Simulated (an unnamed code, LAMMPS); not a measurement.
# Glassy 75SiO2-6MgO-12SrO-6Li2O (mol %) (135 atoms) in motion, part 3 of 3

How do the atoms of glassy 75SiO2-6MgO-12SrO-6Li2O (mol %) (135 atoms) move, and what local order do they keep?

unnamed code; Kohn-Sham DFT, PBEsol, PAW (set soft_2), plane waves.

The cell: 36 Si, 3 Mg, 6 Sr, 6 Li and 84 O. The quench rate of 50 K/ps is orders of magnitude faster than experiment. The network of bonds at the start is that of the classical potential that made the cell. Only the Γ point is sampled, in a cell whose shortest periodic width is 12 Å.

So far, density (g/cm³): step 5 (local order late in the run) 2.73.

## (6) Single point at the last frame

The last frame is solved again with fuller output, to read the electronic structure of a thermally displaced geometry.

File input.yaml:

```yaml
crystal:
  lattice:
    - [12.21205, 0.0, 0.0]
    - [0.0, 12.21205, 0.0]
    - [0.0, 0.0, 12.21205]
  atoms:
    - { symbol: Si, position: [0.35695, 0.52719, 0.73957] }
    - { symbol: Si, position: [0.60524, 0.28167, 0.09114] }
    - { symbol: Si, position: [0.31671, 0.76615, 0.79909] }
    - { symbol: Si, position: [4.0e-05, 0.76249, 0.25407] }
    - { symbol: Si, position: [0.42385, 0.87042, 0.01212] }
    - { symbol: Si, position: [0.44864, 0.24908, 0.64692] }
    - { symbol: Si, position: [0.83011, 0.15112, 0.06963] }
    - { symbol: Si, position: [0.42608, 0.34696, 0.26178] }
    - { symbol: Si, position: [0.49765, 0.06571, 0.50819] }
    - { symbol: Si, position: [0.99673, 0.56612, 0.59328] }
    - { symbol: Si, position: [0.20609, 0.35391, 0.86673] }
    - { symbol: Si, position: [0.91605, 0.08358, 0.84815] }
    - { symbol: Si, position: [0.69321, 0.51886, 0.15544] }
    - { symbol: Si, position: [0.60888, 0.56702, 0.77608] }
    - { symbol: Si, position: [0.15252, 0.88634, 0.65188] }
    - { symbol: Si, position: [0.59944, 0.23459, 0.8512] }
    - { symbol: Si, position: [0.36432, 0.58504, 0.16705] }
    - { symbol: Si, position: [0.13103, 0.04443, 0.2301] }
    - { symbol: Si, position: [0.30209, 0.54001, 0.49791] }
    - { symbol: Si, position: [0.89131, 0.92315, 0.66269] }
    - { symbol: Si, position: [0.5509, 0.65559, 0.01646] }
    - { symbol: Si, position: [0.9976, 0.27917, 0.71093] }
    - { symbol: Si, position: [0.9377, 0.52245, 0.20677] }
    - { symbol: Si, position: [0.13058, 0.98456, 0.96368] }
    - { symbol: Si, position: [0.64812, 0.98432, 0.32904] }
    - { symbol: Si, position: [0.18184, 0.29069, 0.26069] }
    - { symbol: Si, position: [0.59726, 0.96807, 0.87704] }
    - { symbol: Si, position: [0.98842, 0.36065, 0.41421] }
    - { symbol: Si, position: [0.88626, 0.99714, 0.24906] }
    - { symbol: Si, position: [0.77521, 0.68918, 0.61745] }
    - { symbol: Si, position: [0.51801, 0.42088, 0.48092] }
    - { symbol: Si, position: [0.02172, 0.76651, 0.99765] }
    [... 97 atom lines left out ...]
    - { symbol: O, position: [0.68848, 0.92555, 0.95254] }
    - { symbol: O, position: [0.94819, 0.63821, 0.26872] }
    - { symbol: O, position: [0.03442, 0.0516, 0.90017] }
    - { symbol: O, position: [0.64218, 0.42875, 0.51734] }
    - { symbol: O, position: [0.63908, 0.41176, 0.09287] }
    - { symbol: O, position: [0.30537, 0.57084, 0.62884] }
kpoints:
  mp_grid: { grid: [1, 1, 1] }
hamiltonian:
  xc: pbesol
scf:
  occupations: { method: fixed }
output:
  forces: true
  stress: true
  populations: true
  dos:
    method: { smearing: { sigma: 0.1 } }
    de: 0.1
    projected: { site_lists: { Li: [Li], Mg: [Mg], O: [O], Si: [Si], Sr: [Sr] } }
  eigenvalues: true
  write_density: true
  write_potential: true
  volumetric_format: npy
  elf: true
```

Command:

```
dft run input.yaml --threads 4 --pin off --max-ram 8192MiB --backend cpu --events-out ev --progress --plain --runs-dir out
```

Numbers of over 12 decimals in the logs are rounded to 6 here.

Log:

```text
[...]
Crystal: 135 atoms, lattice volume = 1821.234 Å³
Basis set: ecut = 420 eV, 35585 PW (Γ), exchange–correlation on 180×180×180 points (8 copies of the dense FFT grid, shifted against one another)
Bands: 513, of which v1, the nominal top of the filled ones, is band 378 counted from 1 (377 counted from 0)
Symmetry: 1 space group operations
[...]
k-points: 1
[...]
SCF iter   1: F=—  HF=-97541.905423 eV  |F-HF|=—  |Δ(HF+E_count)|=         —  Δρ=1.18e-2  dr2=2.02e0  ethr=1.77e-3  ⟨swp⟩=5.0  Hψ=2007  notcnv=0  defer=130
[...]
SCF iter  10: F=-97541.352158 eV  HF=-97541.352158 eV  |F-HF|=5.46e-8  |Δ(HF+E_count)|=   1.91e-7  Δρ=1.13e-6  dr2=3.22e-8  ethr=1.32e-11  ⟨swp⟩=24.0  Hψ=5417  notcnv=0
SCF 1 converged in 10 iterations: F = -97541.352158 eV  dr2 = 3.22e-8
[...]
SCF converged after 10 iterations
Free energy (F): -97541.352158 eV
[...]
Internal energy: -97541.352158 eV  (E = F + TS)
E sigma→0 (E₀):  -97541.352158 eV
Fermi energy:    4.563841 eV
[...]
--- Forces (eV/Å), atoms counted from 1 ---
  atom   1  Si    -0.45304518    -0.12406952     0.07599542
  atom   2  Si     1.57289290     1.49207302     1.98319522
  atom   3  Si     0.54256258    -0.09640512     0.83643551
  atom   4  Si     0.09139985    -0.24636750    -1.18707346
  atom   5  Si    -0.14448501    -0.10379148     0.57307174
  atom   6  Si     2.00312672     1.78384551    -2.37343927
  atom   7  Si     2.44654189     2.22071284     3.79470570
  atom   8  Si     0.79811460     1.02587626    -0.09525015
  atom   9  Si     1.61148602    -1.91261972    -0.22829844
  atom  10  Si     1.79883107    -0.19292997    -0.28683179
  atom  11  Si     0.35171047    -1.80498781    -0.53662994
  atom  12  Si     1.79197549    -1.05192741     0.56238426
  atom  13  Si     0.16133765    -2.71038523     1.94226547
  atom  14  Si     1.57432081    -0.08869434     1.07870086
[...]
atom 134  O      0.30962603    -0.00852483     0.17756223
  atom 135  O      0.02536914    -0.41063707    -1.04407621
  max |Σ_I F_I| component: 8.30e-5 eV/Å
--- Stress (GPa, compression-positive) ---
       -2.027625       1.011139       0.936539
        1.011138      -0.658724      -0.850590
        0.936540      -0.850589      -0.324639
  P = ⅓ Tr σ = -1.0037 GPa (-10.037 kbar)
--- Band table (eV) ---
[...]
--- Löwdin populations: 135 sites ---
  site symbol       q [e]
     0     Si      2.2685
     1     Si      2.2552
     2     Si      2.2700
[...]
134      O      6.7881
  spilling = 0.013182 (of n_electrons = 756.000000)
```

Elapsed: 52 s, on 4 threads of Arm Neoverse V1, shared host; peak memory 2.8 GiB.

Numbers from this run:

```
free energy                                      : -97541.3522 eV
free energy per atom                             : -722.5285 eV/atom
SCF cycles                                       : 10
pressure                                         : -1.004 GPa
r.m.s. force component                           : 1.139 eV/Å
longest force                                    : 5.032 eV/Å
Fermi energy                                     : 4.564 eV
gap (highest filled to lowest empty level) : 2.773 eV
spilling of the projection                       : 0.01318
```

Length of the force by element:

```
element  coordination  atoms  mean length of the force (eV/Å)  spread   least   most
     Li           all      6                            0.639   0.324   0.280   1.17
     Mg           all      3                            0.766   0.132   0.609  0.930
      O           all     84                             1.65   0.883  0.0464   4.49
     Si           all     36                             2.26    1.06   0.476   5.03
     Sr           all      6                            0.666   0.162   0.462  0.919
```

Löwdin charges by element (they lack the spilled electrons, 0.074 e an atom on average):

```
element  coordination  atoms  mean charge (e)  spread  least    most
     Li           all      6            0.787  0.0081  0.776   0.799
     Mg           all      3             1.64  0.0097   1.63    1.65
      O           all     84           -0.845  0.0901  -1.04  -0.746
     Si           all     36             1.68  0.0518   1.50    1.76
     Sr           all      6             1.81  0.0133   1.78    1.82
```

States in the cell by windows of 1 eV, zero at the Fermi level; the larger projections on atomic orbitals stand beside the total:

```
from (eV)  to (eV)  total   O p  Si p
      -14      -12    0.0   0.0   0.0
      -12      -11    2.2   1.5   0.1
      -11      -10   14.5   9.6   0.8
      -10       -9   17.8  12.1   1.5
       -9       -8   25.8  18.4   3.4
       -8       -7   38.4  29.2   7.2
       -7       -6   23.9  18.5   4.2
       -6       -5   57.6  46.8   5.7
       -5       -4   82.6  72.0   5.0
       -4       -3   91.9  84.4   3.0
       -3       -2   85.3  80.4   1.8
       -2       -1   55.6  52.8   1.1
       -1        0    7.8   7.3   0.3
        0        1    0.6   0.6   0.0
        1        2    0.0   0.0   0.0
        2        3    2.0   0.1   0.1
        3        4    3.3   0.3   0.3
        4        5   21.3   2.1   3.8
```

With fixed occupations the program's Fermi level is the highest filled level; weight inside the gap is the broadening of levels at its edges.

Between -26 and -14 eV lie 204 more states.

The stored curve holds about 708 of the 756 electrons; the rest, give or take the few that broadening carries across the Fermi level, lie in deeper levels below its range.

The levels nearest the highest filled one (over half full), pooled over k-points and spins:

```
level less the highest filled one (eV)  occupation
                                 -1.06           2
                                 -1.02           2
                                -0.892           2
                                -0.580           2
                                -0.310           2
                                     0           2
                                  2.77           0
                                  3.75           0
                                  4.01           0
                                  4.22           0
                                  4.24           0
                                  4.37           0
```

Electrostatic potential energy in the bc plane at fractional x = 0.235, with atoms of Mg and Sr and Li and O within 0.2 Å of it. With pseudopotentials it is smooth inside the atoms' cores, unlike the true potential.

Ten even steps from '0' (-38 eV) to '9' (10 eV), each cell a mean:
```
6579999999988887899999999999999998
0028999756755678999999999999999996
2148999523400168999999999999999997
9887678877400158999888888888999999
9851027898755435898888888765799999
9840016899988634898889998731389999
8875468999999988999999999875688999
2488889999999999999999999999877884
3589899999999999999999999999877886
9887778999999999999999999999988899
8741026899999999987889999999768999
8500003789999744775678788888658999
8620005789999300376673015788999999
9875567899999733798884126788999999
9998888999999999999999889999999999
5899999988889999999999999999999985
0599999875568999999999999999999940
3799999862247999999999999877899973
9899999875468999999999998632589999
9999999988888899999888998643689999
9999999999999998886213899888899999
9999999999999988775002899999999999
9999999999999998778768999999999999
9999999999999998889999999999999999
```
Columns run along b (12.2 Å; values clipped at the 3rd and 97th percentile), rows up along c (12.2 Å). Atoms in or near the plane, at fractional coordinates: Mg at (0.12, 0.78), Sr at (0.12, 0.51), Li at (0.79, 0.20), O at (0.59, 0.11), O at (0.03, 0.92), O at (0.99, 0.30), O at (0.43, 0.47).

ELF in the bc plane at fractional x = 0.235, with atoms of Mg and Sr and Li and O within 0.2 Å of it. It is the smooth field of the valence electrons, not physical close to the nuclei.

Ten even steps from '0' (0.04 × 1e-1) to '9' (9.39 × 1e-1), each cell a mean:
```
8875102666412578751000000000000147
6587216888742577641000000000000168
7786117888841122110024310000000158
7742104777622564200257631123210025
1113330233225888730267731478752000
2123340000016888730135412688873002
8621210100004787410000002688762147
8872013420000221013542000244432478
8862012320000000036775200001121378
6422320000000000025653000013553125
0378886100002455422211121037887300
1785388400037888863246775237898610
1687798400048855873378678414676400
0146774000016888862378788511121000
5210100000001466531147875200000145
8751000123320001100012210000002688
6862000146752000000000000000004886
8741132235642100000000000011003688
6421466322223321001221000399500245
1102577521256752014776410289300000
1100244310267763147768840000000000
1100000000145432268658851000000001
0000000000000012236788730000000000
2321000121000256421244200000000012
```
Columns run along b (12.2 Å), rows up along c (12.2 Å). Atoms in or near the plane, at fractional coordinates: Mg at (0.12, 0.78), Sr at (0.12, 0.51), Li at (0.79, 0.20), O at (0.59, 0.11), O at (0.03, 0.92), O at (0.99, 0.30), O at (0.43, 0.47).

Mean Löwdin charges: Li +0.79, Mg +1.64, O -0.85, Si +1.68, Sr +1.81 e (they miss 1.3 % of the electrons, so they add up to more than the cell's charge).

A closer look about O76, whose charge lies farthest from its element's mean: 10 atoms, nearest first, numbered in the order of the input, with positions taken from that point.

```
atom      x      y      z  distance (Å)  bonds  Löwdin charge (e)     Fx     Fy  Fz (eV/Å)
 O76   0.00   0.00   0.00          0.00      3              -1.04  -0.02   0.35       0.30
Si15  -0.59  -1.48  -0.17          1.60      4               1.68  -1.14  -0.01       1.72
Mg37   0.56   1.34   1.36          1.99      4               1.64   0.13   0.14       0.73
Sr41   0.23   1.31  -1.94          2.36      5               1.81   0.14   0.12      -0.42
O119  -0.17  -1.92  -1.68          2.56      2              -0.77  -0.31  -0.92      -0.16
O104  -2.24  -1.49  -0.03          2.69      2              -0.79   2.21  -0.37      -0.27
O114  -0.04  -2.50   1.12          2.74      2              -0.78  -1.17   0.65      -1.66
 O69   1.61   2.34  -0.04          2.84      3              -0.99  -1.56  -1.64       0.19
 O97   0.51   0.26   3.08          3.14      3              -1.01   1.34   0.31      -0.71
 O81   3.43  -0.18  -0.58          3.49      2              -0.80  -0.99  -1.11       1.29
```

The column of bonds counts only the pairs O-Si within 2.12 Å, O-Li within 2.52 Å, O-Sr within 3.05 Å, O-Mg within 2.42 Å; other neighbours, such as metal atoms beside each other in a compound, aren't counted, and periodic images can show an atom twice.

## (7) Summary of results

```
mean temperature, second half                                : 502.5 K
temperature swing, second half                               : 31.7 K
mean pressure, second half                                   : -1.609 GPa
slope of the conserved energy against time, by least squares : -0.2762 meV/atom/ps
free energy per atom                                         : -722.5285 eV/atom
pressure                                                     : -1.004 GPa
r.m.s. force component                                       : 1.139 eV/Å
gap (highest filled to lowest empty level)             : 2.773 eV
wall time of the 3 DFT runs                                  : 40 min
```

What this shows: Over the second half of 136 fs the temperature averages 503 K with swings of 32 K r.m.s. The conserved energy stays within 0.17 meV/atom, peak to peak. The mean temperature of 503 K lies well off the 400 K of the input, so the thermostat hasn't yet brought the run to equilibrium. The run spans 0.14 ps, too short for its means to be equilibrium values. 71 % of the oxygens bridge two formers (Si) and 29 % are non-bridging. Between filled and empty levels lie 2.77 eV (at Γ alone); a semilocal functional tends to put such gaps too low. In a disordered cell it changes from sample to sample, and tail or defect levels can set it.

**Limits.** The pressure of a single frame lacks the kinetic term, about 0.51 GPa here.

[Logs are printed without paths, hosts, clocks, repeated set-up lines and the standing remarks that a program may print on its own settings, such as how far it seeks lower states.]

[Hosts, paths, dates, database ids (printed as entryN), source tags and the programs' standing remarks are cut or masked in the printed files.]
